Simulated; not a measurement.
# The stack of blue phosphorene under 2H-WSSe, shifted by two thirds of the diagonal under a gate

Aim: charge, voltage and capacitance of the stack of blue phosphorene under 2H-WSSe, shifted by two thirds of the diagonal in a field-effect set-up.

Main program and level: unnamed code; plane-wave DFT, PBEsol-D3(BJ), built-in PAW.

This is a report of a sequence of runs, with most program output left out.

### 1. The starting structure

The cell holds 5 atoms: 2 P, 1 Se, 1 W and 1 S. Cell: a = 3.265 Å, b = 3.265 Å, c = 46.995 Å, α = 90.0°, β = 90.0°, γ = 120.0°. Regions: layer 1: blue phosphorene, 2 atoms (2 P); layer 2: 2H-WSSe, 3 atoms (1 Se, 1 W and 1 S). Vacuum lies along c.

As a file:

```cif
data_structure
_symmetry_space_group_name_H-M 'P 1'
_symmetry_Int_Tables_number 1
_cell_length_a 3.2650
_cell_length_b 3.2650
_cell_length_c 46.9948
_cell_angle_alpha 90.000
_cell_angle_beta 90.000
_cell_angle_gamma 120.000
_cell_volume 433.86
loop_
_atom_site_label
_atom_site_type_symbol
_atom_site_fract_x
_atom_site_fract_y
_atom_site_fract_z
_atom_site_occupancy
P1 P 0.66667 0.33333 0.41494 1
P2 P 0.33333 0.66667 0.44133 1
Se3 Se 0.00000 0.00000 0.50835 1
W4 W 0.66667 0.33333 0.54901 1
S5 S 0.00000 0.00000 0.58506 1
```

### 2. Relaxing the slab

The starting cell is a guess, so the in-plane lattice and the atoms are relaxed first, with the slab cut off from its images along the normal.

Input file input.yaml:

```yaml
crystal:
  lattice:
    - [3.265, 0.0, 0.0]
    - [-1.6325, 2.8275729434, 0.0]
    - [0.0, 0.0, 46.9948128072]
  atoms:
    - { symbol: P, position: [0.6666666667, 0.3333333333, 0.4149394121] }
    - { symbol: P, position: [0.3333333333, 0.6666666667, 0.4413253029] }
    - { symbol: Se, position: [0.0, 0.0, 0.5083539772] }
    - { symbol: W, position: [0.6666666667, 0.3333333333, 0.5490120801] }
    - { symbol: S, position: [0.0, 0.0, 0.5850605879] }
  periodic: [true, true, false]
kpoints:
  mp_grid: { grid: [12, 12, 1] }
hamiltonian:
  xc: pbesol
  dispersion: d3bj
scf:
  occupations: { method: fermi_dirac, width: 0.05 }
  convergence: { dr2_threshold: 1.0e-09 }
relax:
  f_tol: 0.004
  max_steps: 90
  cell: {}
output:
  write_potential: true
  write_density: true
  volumetric_format: npy
```

Launch:

```sh
> dft run input.yaml --threads 4 --pin off --max-ram 12288MiB --backend cpu --events-out ev --progress --plain --runs-dir out
```

The job ended after 53 s (4 threads of Arm Neoverse V2, shared host; peak memory 0.83 GiB).

Step by step:

```
step  energy less that of the first step (eV)  largest force component (eV/Å)  volume (Å³)
   1                                   0.0000                          2.9592       433.86
   2                                  -0.6861                          0.7022       427.90
   3                                  -0.7441                          0.4800       411.92
   4                                  -0.7533                          0.0929       416.51
   5                                  -0.7536                          0.0143       415.88
   6                                  -0.7537                          0.0100       415.77
   7                                  -0.7537                          0.0010       415.81
  8*                                  -0.7531                          0.0010       415.81
```

Relaxation steps marked * repeat the geometry before them on a plane-wave basis chosen anew for their cell, so energy and pressure can jump there.

The run keeps the 6 symmetry operations that it works with, so distortions that break them were not tested.

```
cell as run  before  after  change
      a (Å)   3.265  3.196  -2.1 %
      b (Å)   3.265  3.196  -2.1 %
```

The atoms that moved most (Å, along periodic axes as changes of fractional coordinates times the final cell, across vacuum about the mean position):

| atom | dx | dy | dz | length |
| --- | --- | --- | --- | --- |
| S5 | 0.000 | 0.000 | -0.302 | 0.302 |
| P2 | 0.000 | 0.000 | 0.197 | 0.197 |
| P1 | 0.000 | 0.000 | 0.186 | 0.186 |
| W4 | 0.000 | 0.000 | -0.143 | 0.143 |
| Se3 | 0.000 | 0.000 | 0.062 | 0.062 |

The lattice constant a goes from 3.265 to 3.196 Å.

### 3. Gated layer, added electrons 0, start network

The slab is cut off from its images along the normal. A charged sheet stands for each gate, the layer takes the opposite charge, and a barrier ahead of the sheet keeps electrons from leaking to it. The uncharged case sets the zero; a dense mesh is needed because few carriers fill a small part of the zone.

The cell differs from the one that the last finished run ended in (c 46.995 → 45.507 Å).

Input file input.yaml:

```yaml
crystal:
  lattice:
    - [3.1963523396, 0.0, 0.0]
    - [-1.5981761698, 2.7681223256, 0.0]
    - [0.0, 0.0, 45.5065712504]
  atoms:
    - { symbol: P, position: [0.6666666667, 0.3333333333, 0.4175221178] }
    - { symbol: P, position: [0.3333333333, 0.6666666667, 0.4450128327] }
    - { symbol: Se, position: [0.0, 0.0, 0.5112734596] }
    - { symbol: W, position: [0.6666666667, 0.3333333333, 0.5487440062] }
    - { symbol: S, position: [0.0, 0.0, 0.5824778822] }
  periodic: [true, true, false]
  symmetry: { detect: true }
kpoints:
  mp_grid: { grid: [90, 90, 1] }
  band_path:
    path: [[0, 0, 0], [0.5, 0, 0], [0.33333333, 0.33333333, 0], [0, 0, 0]]
    npoints: 16
hamiltonian:
  xc: pbesol
  dispersion: d3bj
scf:
  occupations: { method: fermi_dirac, width: 0.02585 }
  convergence: { dr2_threshold: 1.0e-10 }
output:
  forces: true
  eigenvalues: true
  dos: { projected: true, e_range: [-3, 3], de: 0.01 }
  write_potential: true
  write_density: true
  volumetric_format: npy
  elf: true
external_charges:
  - { charge: 0, barrier: 10, axis: 3, height: 29.507, sigma: 0.25 }
```

It took 5.3 min on 4 threads; peak memory 5.2 GiB.

Numbers from this step:

- gap along the path: 0.8632 eV
- smallest direct gap along the path: 0.9501 eV
- gap, the smaller of path and mesh: 0.8603 eV
- potential beyond the upper barrier and gate, less the barrier, from the Fermi level: 5.254 eV

Running mean over a fixed 2.7 Å (it still follows the layers) of the planar mean; beyond a gate it holds the 10 eV model barrier. The electron's electrostatic potential energy less the Fermi level by z:

```csv
z (Å),electron's electrostatic potential energy less the Fermi level (eV)
4,4.72
6,4.72
8,4.72
10,4.72
12,4.72
14,4.72
16,4.66
18,-2.08
20,-9.62
22,-0.989
24,-9.50
26,-9.54
28,2.69
30,12.1
32,15.3
34,15.3
36,15.3
38,15.3
40,15.3
```

The density of states has structure finer than the step of the table below, so its rows give means over 0.2 eV, whole bins alone (the curve runs from -3 to 2.43 eV). Peaks (eV: height): -2.98: 5.49, -2.43: 7.10, -2.19: 10.0, -1.18: 8.41, 1.78: 8.09, 2.14: 4.81, 2.32: 7.22.

Density of states against energy, zero at the Fermi level of the run, which the smearing sets inside the gap; means over each step:

```
energy (eV)  density of states (states/eV a cell)
       -2.8                                  2.73
       -2.6                                  3.05
       -2.4                                  5.16
       -2.2                                  5.04
       -2.0                                  2.69
       -1.8                                  1.98
       -1.6                                  1.96
       -1.4                                  2.97
       -1.2                                  5.74
       -1.0                                  2.19
       -0.8                                  1.38
       -0.6                                  1.00
       -0.4                                 0.283
       -0.2                                     0
        0.0                                     0
        0.2                                     0
        0.4                                 0.321
        0.6                                  1.25
        0.8                                  1.13
        1.0                                  1.37
        1.2                                  2.40
        1.4                                  2.42
        1.6                                  2.07
        1.8                                  4.46
        2.0                                  3.37
        2.2                                  4.64
```

Projected DOS per atom over height of the atomic layer and energy from the Fermi level. Layers: P P Se W S from below.

Values in states/eV, 22 rows by 5 columns, each cell a mean:
```
0.44 0.44 0.63 2.76 0.80
0.41 0.43 0.55 1.73 0.34
0.55 0.56 0.64 1.68 0.36
0.41 0.39 0.21 0.76 0.12
0.64 0.62 0.22 0.63 0.12
0.63 0.62 0.06 0.20 0.03
0.46 0.46 0.02 0.07 0.01
0.48 0.48 0.02 0.05 0.01
0.04 0.04 0.00 0.01 0.00
0.00 0.00 0.00 0.00 0.00
0.00 0.00 0.00 0.00 0.00
0.02 0.02 0.05 0.19 0.05
0.04 0.05 0.15 0.69 0.12
0.06 0.06 0.28 1.08 0.23
0.50 0.56 0.88 1.83 1.10
0.48 0.52 0.48 0.99 0.55
0.41 0.43 0.30 0.42 0.29
0.42 0.44 0.44 0.58 0.33
0.70 0.65 1.22 1.18 0.65
0.73 0.66 1.35 0.86 1.26
0.49 0.42 0.84 0.44 0.72
0.54 0.45 0.68 0.70 0.85
```
Columns: height of the atomic layer (Å) from 19 to 26.5 (not evenly spaced); rows upwards: energy from the Fermi level (eV) from -2.98 to 2.42.

Electronic bands along the path, in eV, zero at the Fermi level of the run, which the smearing sets inside the gap:

| point | band 20 | band 21 | band 22 | band 23 | band 24 | band 25 | band 26 | band 27 |
| --- | --- | --- | --- | --- | --- | --- | --- | --- |
| Γ | -1.44 | -1.33 | -1.33 | -0.43 | 2.54 | 2.54 | 2.64 | 2.64 |
| halfway | -2.56 | -2.07 | -1.41 | -1.21 | 0.86 | 1.77 | 2.10 | 2.70 |
| M | -3.40 | -2.37 | -1.44 | -1.44 | 0.56 | 1.47 | 2.33 | 2.81 |
| halfway | -3.28 | -3.16 | -2.45 | -0.85 | 1.19 | 2.03 | 2.68 | 3.08 |
| K | -3.35 | -3.25 | -2.97 | -0.49 | 0.46 | 1.36 | 2.47 | 3.44 |
| halfway | -2.59 | -2.18 | -1.33 | -1.18 | 1.41 | 1.94 | 2.50 | 2.55 |
| Γ | -1.44 | -1.33 | -1.33 | -0.43 | 2.54 | 2.54 | 2.64 | 2.64 |

Electrostatic potential energy in the ca plane at fractional y = 0.333, with atoms of P and W within 0.2 Å of it. With pseudopotentials it is smooth inside the atoms' cores, unlike the true potential.

Values in eV, 5 rows by 16 columns, each cell a mean:
```
  0  -1 -20 -31  -6  -2  -2  -6 -30 -39  -7  -1   0   4  10  10
  0  -2 -38 -54  -6  -2  -1  -5 -46 -58  -8  -1   0   4  10  10
  0  -1 -21 -32  -7  -2  -2  -6 -30 -40  -6  -1   0   4  10  10
  0  -1  -4  -9 -12  -3  -5 -13  -8  -9 -10  -3   0   4  10  10
  0  -1  -4  -8 -12  -3  -5 -14  -8  -8 -10  -4   0   4  10  10
```
Columns run along c (16.0 Å, from fractional 0.35 to 0.71 of the cell; values clipped at the 3rd and 97th percentile), rows up along a (3.2 Å). Atoms in or near the plane, at fractional coordinates: P at (0.42, 0.67), W at (0.55, 0.67).

ELF in the ca plane at fractional y = 0.333, with atoms of P and W within 0.2 Å of it. It is the smooth field of the valence electrons, not physical close to the nuclei.

Values, 5 rows by 16 columns, each cell a mean:
```
0.88 0.65 0.60 0.22 0.09 0.39 0.37 0.54 0.37 0.30 0.06 0.00 0.00 0.00 0.00 0.00
0.96 0.17 0.40 0.07 0.02 0.15 0.41 0.43 0.34 0.09 0.01 0.00 0.00 0.00 0.00 0.00
0.87 0.63 0.60 0.23 0.09 0.37 0.37 0.54 0.37 0.28 0.05 0.00 0.00 0.00 0.00 0.00
0.29 0.47 0.63 0.56 0.26 0.68 0.52 0.29 0.62 0.68 0.28 0.02 0.00 0.00 0.00 0.00
0.26 0.45 0.64 0.57 0.27 0.68 0.52 0.28 0.62 0.69 0.29 0.02 0.00 0.00 0.00 0.00
```
Columns run along c (16.0 Å, from fractional 0.39 to 0.74 of the cell), rows up along a (3.2 Å). Atoms in or near the plane, at fractional coordinates: P at (0.42, 0.67), W at (0.55, 0.67).

Valence density in the ca plane at fractional y = 0.333, with atoms of P and W within 0.2 Å of it. It is the smooth field of the valence electrons, not physical close to the nuclei.

Values in e/Å³, 5 rows by 16 columns, each cell a mean:
```
0.0 0.1 0.4 0.6 0.3 0.1 0.1 0.3 1.5 2.2 0.3 0.1 0.0 0.0 0.0 0.0
0.0 0.1 0.5 0.4 0.2 0.0 0.0 0.2 3.0 4.0 0.3 0.0 0.0 0.0 0.0 0.0
0.0 0.1 0.4 0.6 0.3 0.1 0.1 0.3 1.5 2.2 0.3 0.1 0.0 0.0 0.0 0.0
0.0 0.0 0.1 0.4 0.4 0.1 0.2 0.5 0.4 0.4 0.5 0.2 0.0 0.0 0.0 0.0
0.0 0.0 0.1 0.3 0.4 0.1 0.2 0.5 0.4 0.4 0.5 0.2 0.0 0.0 0.0 0.0
```
Columns run along c (16.0 Å, from fractional 0.35 to 0.71 of the cell), rows up along a (3.2 Å). Atoms in or near the plane, at fractional coordinates: P at (0.42, 0.67), W at (0.55, 0.67).

The gap, the smaller of path and mesh, is 0.860 eV.

### 4. Gated layer, added electrons -1×10¹³ per cm², start atoms

input.yaml, the sections that differ from step 3:

```yaml
total_charge: 0.008848
kpoints:
  mp_grid: { grid: [90, 90, 1] }
output:
  forces: true
  eigenvalues: true
  write_potential: true
  write_density: true
  volumetric_format: npy
external_charges:
  - { charge: 0, barrier: 10, axis: 3, height: 29.507, sigma: 0.25 }
  - { charge: -0.008848, axis: 3, height: 31.007, sigma: 0.42 }
# crystal, hamiltonian, scf: as in step 3
```

The job ended after 5.4 min (4 threads; peak memory 5.2 GiB; 21 min of CPU time).

Numbers from this step:

```yaml
energy_at_zero_smearing: -18049.1787 eV
potential_beyond_the_upper_barrier_and_gate_less_the_barrier_from_the_fermi_level: 6.301 eV
```

Against the uncharged case this takes -1.05 V.

### 5. Gated layer, added electrons -2×10¹³ per cm², start atoms

input.yaml: that of step 4 with these lines changed.

```diff
@@ -13,3 +13,3 @@
   symmetry: { detect: true }
-total_charge: 0.008848
+total_charge: 0.017696
 kpoints:
@@ -30,2 +30,2 @@
   - { charge: 0, barrier: 10, axis: 3, height: 29.507, sigma: 0.25 }
-  - { charge: -0.008848, axis: 3, height: 31.007, sigma: 0.42 }
+  - { charge: -0.017696, axis: 3, height: 31.007, sigma: 0.42 }
```

Run time: 5.6 min. Hardware: 4 threads; peak memory 5.2 GiB.

Against the uncharged case this takes -1.71 V.

### 6. Gated layer, added electrons -4×10¹³ per cm², start atoms

input.yaml: that of step 5 with these lines changed.

```diff
@@ -13,3 +13,3 @@
   symmetry: { detect: true }
-total_charge: 0.017696
+total_charge: 0.035392
 kpoints:
@@ -30,2 +30,2 @@
   - { charge: 0, barrier: 10, axis: 3, height: 29.507, sigma: 0.25 }
-  - { charge: -0.017696, axis: 3, height: 31.007, sigma: 0.42 }
+  - { charge: -0.035392, axis: 3, height: 31.007, sigma: 0.42 }
```

It took 6 min on 4 threads; peak memory 5.2 GiB.

Against the uncharged case this takes -3.01 V.

### 7. Gated layer, added electrons -7×10¹³ per cm², start atoms

input.yaml: that of step 6 with these lines changed.

```diff
@@ -13,3 +13,3 @@
   symmetry: { detect: true }
-total_charge: 0.035392
+total_charge: 0.061935
 kpoints:
@@ -30,2 +30,2 @@
   - { charge: 0, barrier: 10, axis: 3, height: 29.507, sigma: 0.25 }
-  - { charge: -0.035392, axis: 3, height: 31.007, sigma: 0.42 }
+  - { charge: -0.061935, axis: 3, height: 31.007, sigma: 0.42 }
```

It took 5.5 min on 4 threads; peak memory 5.2 GiB; 22 min of CPU time.

Against the uncharged case this takes -4.98 V.

### 8. Gated layer, added electrons -11×10¹³ per cm², start atoms

input.yaml: that of step 7 with these lines changed.

```diff
@@ -13,3 +13,3 @@
   symmetry: { detect: true }
-total_charge: 0.061935
+total_charge: 0.097327
 kpoints:
@@ -30,2 +30,2 @@
   - { charge: 0, barrier: 10, axis: 3, height: 29.507, sigma: 0.25 }
-  - { charge: -0.061935, axis: 3, height: 31.007, sigma: 0.42 }
+  - { charge: -0.097327, axis: 3, height: 31.007, sigma: 0.42 }
```

It took 5.8 min on 4 threads; peak memory 5.2 GiB; 23 min of CPU time.

Running mean over a fixed 2.7 Å (it still follows the layers) of the planar mean; beyond a gate it holds the 10 eV model barrier. Table of electron's electrostatic potential energy less the Fermi level by z:

```
z (Å)  electron's electrostatic potential energy less the Fermi level (eV)
    4                                                                 5.10
    5                                                                 5.10
    6                                                                 5.10
    7                                                                 5.10
    8                                                                 5.10
    9                                                                 5.10
   10                                                                 5.10
   11                                                                 5.10
   12                                                                 5.10
   13                                                                 5.10
   14                                                                 5.10
   15                                                                 5.09
   16                                                                 5.04
   17                                                                 4.07
   18                                                                -1.69
   19                                                                -7.84
   20                                                                -9.23
   21                                                                -3.62
   22                                                               -0.556
   23                                                                -2.81
   24                                                                -9.03
   25                                                                -10.4
   26                                                                -8.95
   27                                                                -1.40
   28                                                                 4.70
   29                                                                 11.9
   30                                                                 17.6
   31                                                                 22.0
   32                                                                 22.8
   33                                                                 22.9
   34                                                                 22.9
   35                                                                 22.9
   36                                                                 22.9
   37                                                                 22.9
   38                                                                 22.9
   39                                                                 22.9
   40                                                                 22.9
   41                                                                 22.9
```

Against the uncharged case this takes -7.61 V.

### 9. Gated layer, added electrons 2×10¹³ per cm²

input.yaml, the sections that differ from step 8:

```yaml
total_charge: -0.017696
kpoints:
  mp_grid: { grid: [90, 90, 1] }
  band_path:
    path: [[0, 0, 0], [0.5, 0, 0], [0.33333333, 0.33333333, 0], [0, 0, 0]]
    npoints: 16
output:
  forces: true
  eigenvalues: true
  dos: { projected: true, e_range: [-3, 3], de: 0.01 }
  write_potential: true
  write_density: true
  volumetric_format: npy
  elf: true
external_charges:
  - { charge: 0, barrier: 10, axis: 3, height: 29.507, sigma: 0.25 }
  - { charge: 0.017696, axis: 3, height: 31.007, sigma: 0.42 }
# crystal, hamiltonian, scf: as in step 8
```

Wall time 6.7 min (4 threads); peak memory 5.3 GiB; 27 min of CPU time.

Against the uncharged case this takes +1.91 V.

(Part 1 of 2 ends here.)

[Logs are printed without paths, hosts, clocks, repeated set-up lines and the standing remarks that a program may print on its own settings, such as how far it seeks lower states.]

[Hosts, paths, dates, database ids (printed as entryN), source tags and the programs' standing remarks are cut or masked in the printed files.]

[Maps of the electrostatic potential energy from the program leave out the sawtooth potential of an applied field or a dipole correction, so their vacuum need not be flat; planar profiles and work functions include it.]

[The density of states shown here was stored with 400 of the rows of the run's finer table, so its peaks can read low, often by over a quarter, or be missed, and its means over a window can be off by a tenth or more.]
